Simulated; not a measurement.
# Calculated records

### Structural relaxation of hcp Mg, size series (150 atoms)

The cell holds 150 atoms: 150 Mg. Cell: a = 15.951 Å, b = 15.959 Å, c = 15.633 Å, α = 90.0°, β = 90.0°, γ = 120.0°. It derives from Mg (hcp), repeated 5×5×3. hcp Mg (a = 3.209 A, c = 5.211 A), 5 x 5 x 3 conventional cells; every coordinate displaced by a Gaussian of 0.03 A; then relaxed.

| Quantity | Value |
| --- | --- |
| method | Kohn-Sham DFT, PBE, PAW (set soft_2), plane waves |
| program | unnamed code |
| settings of one run | cutoff 420 eV, 1×1×1 k-mesh, cold occupations, smearing width 0.15 eV |
| cost | 3 runs, 6.5 min in all on 8 threads of Arm Neoverse V2, shared host (the runs of this entry) |
| notes | One k-point samples the zone, so gaps and level spacings can miss the band edges. Levels near the Fermi energy are neither full nor empty under the smearing, so no gap is quoted. The Brillouin zone is sampled at Γ only, in a cell whose shortest periodic width is 14 Å, which is coarse for a cell with partly filled levels. |
| energy change in the relaxation | -4.01 meV/atom |
| r.m.s. displacement | 0.051 Å |
| largest displacement | 0.1 Å |
| free energy per atom | -1923.8349 eV/atom |
| density | 1.756 g/cm³ |
| pressure | 0.001643 GPa |
| r.m.s. force component | 0.0003 eV/Å |
| wall time of the 3 DFT runs | 6.5 min |

Relaxation lowers the energy by 4.01 meV/atom and moves atoms by 0.051 Å r.m.s.; the r.m.s. force component goes from 0.089 to 3.0e-4 eV/Å, the pressure goes from -0.32 to 0.0016 GPa. Displacements are taken in the final cell, so they leave out its strain. By the final cutoffs no bond was broken or made. The r.m.s. move is of the size of the random displacements put into the start (0.052 Å r.m.s. in three dimensions). The cell shrank by 1.1 % in volume.

[Hosts, paths, dates, database ids (printed as entryN), source tags and the programs' standing remarks are cut or masked in the printed files.]
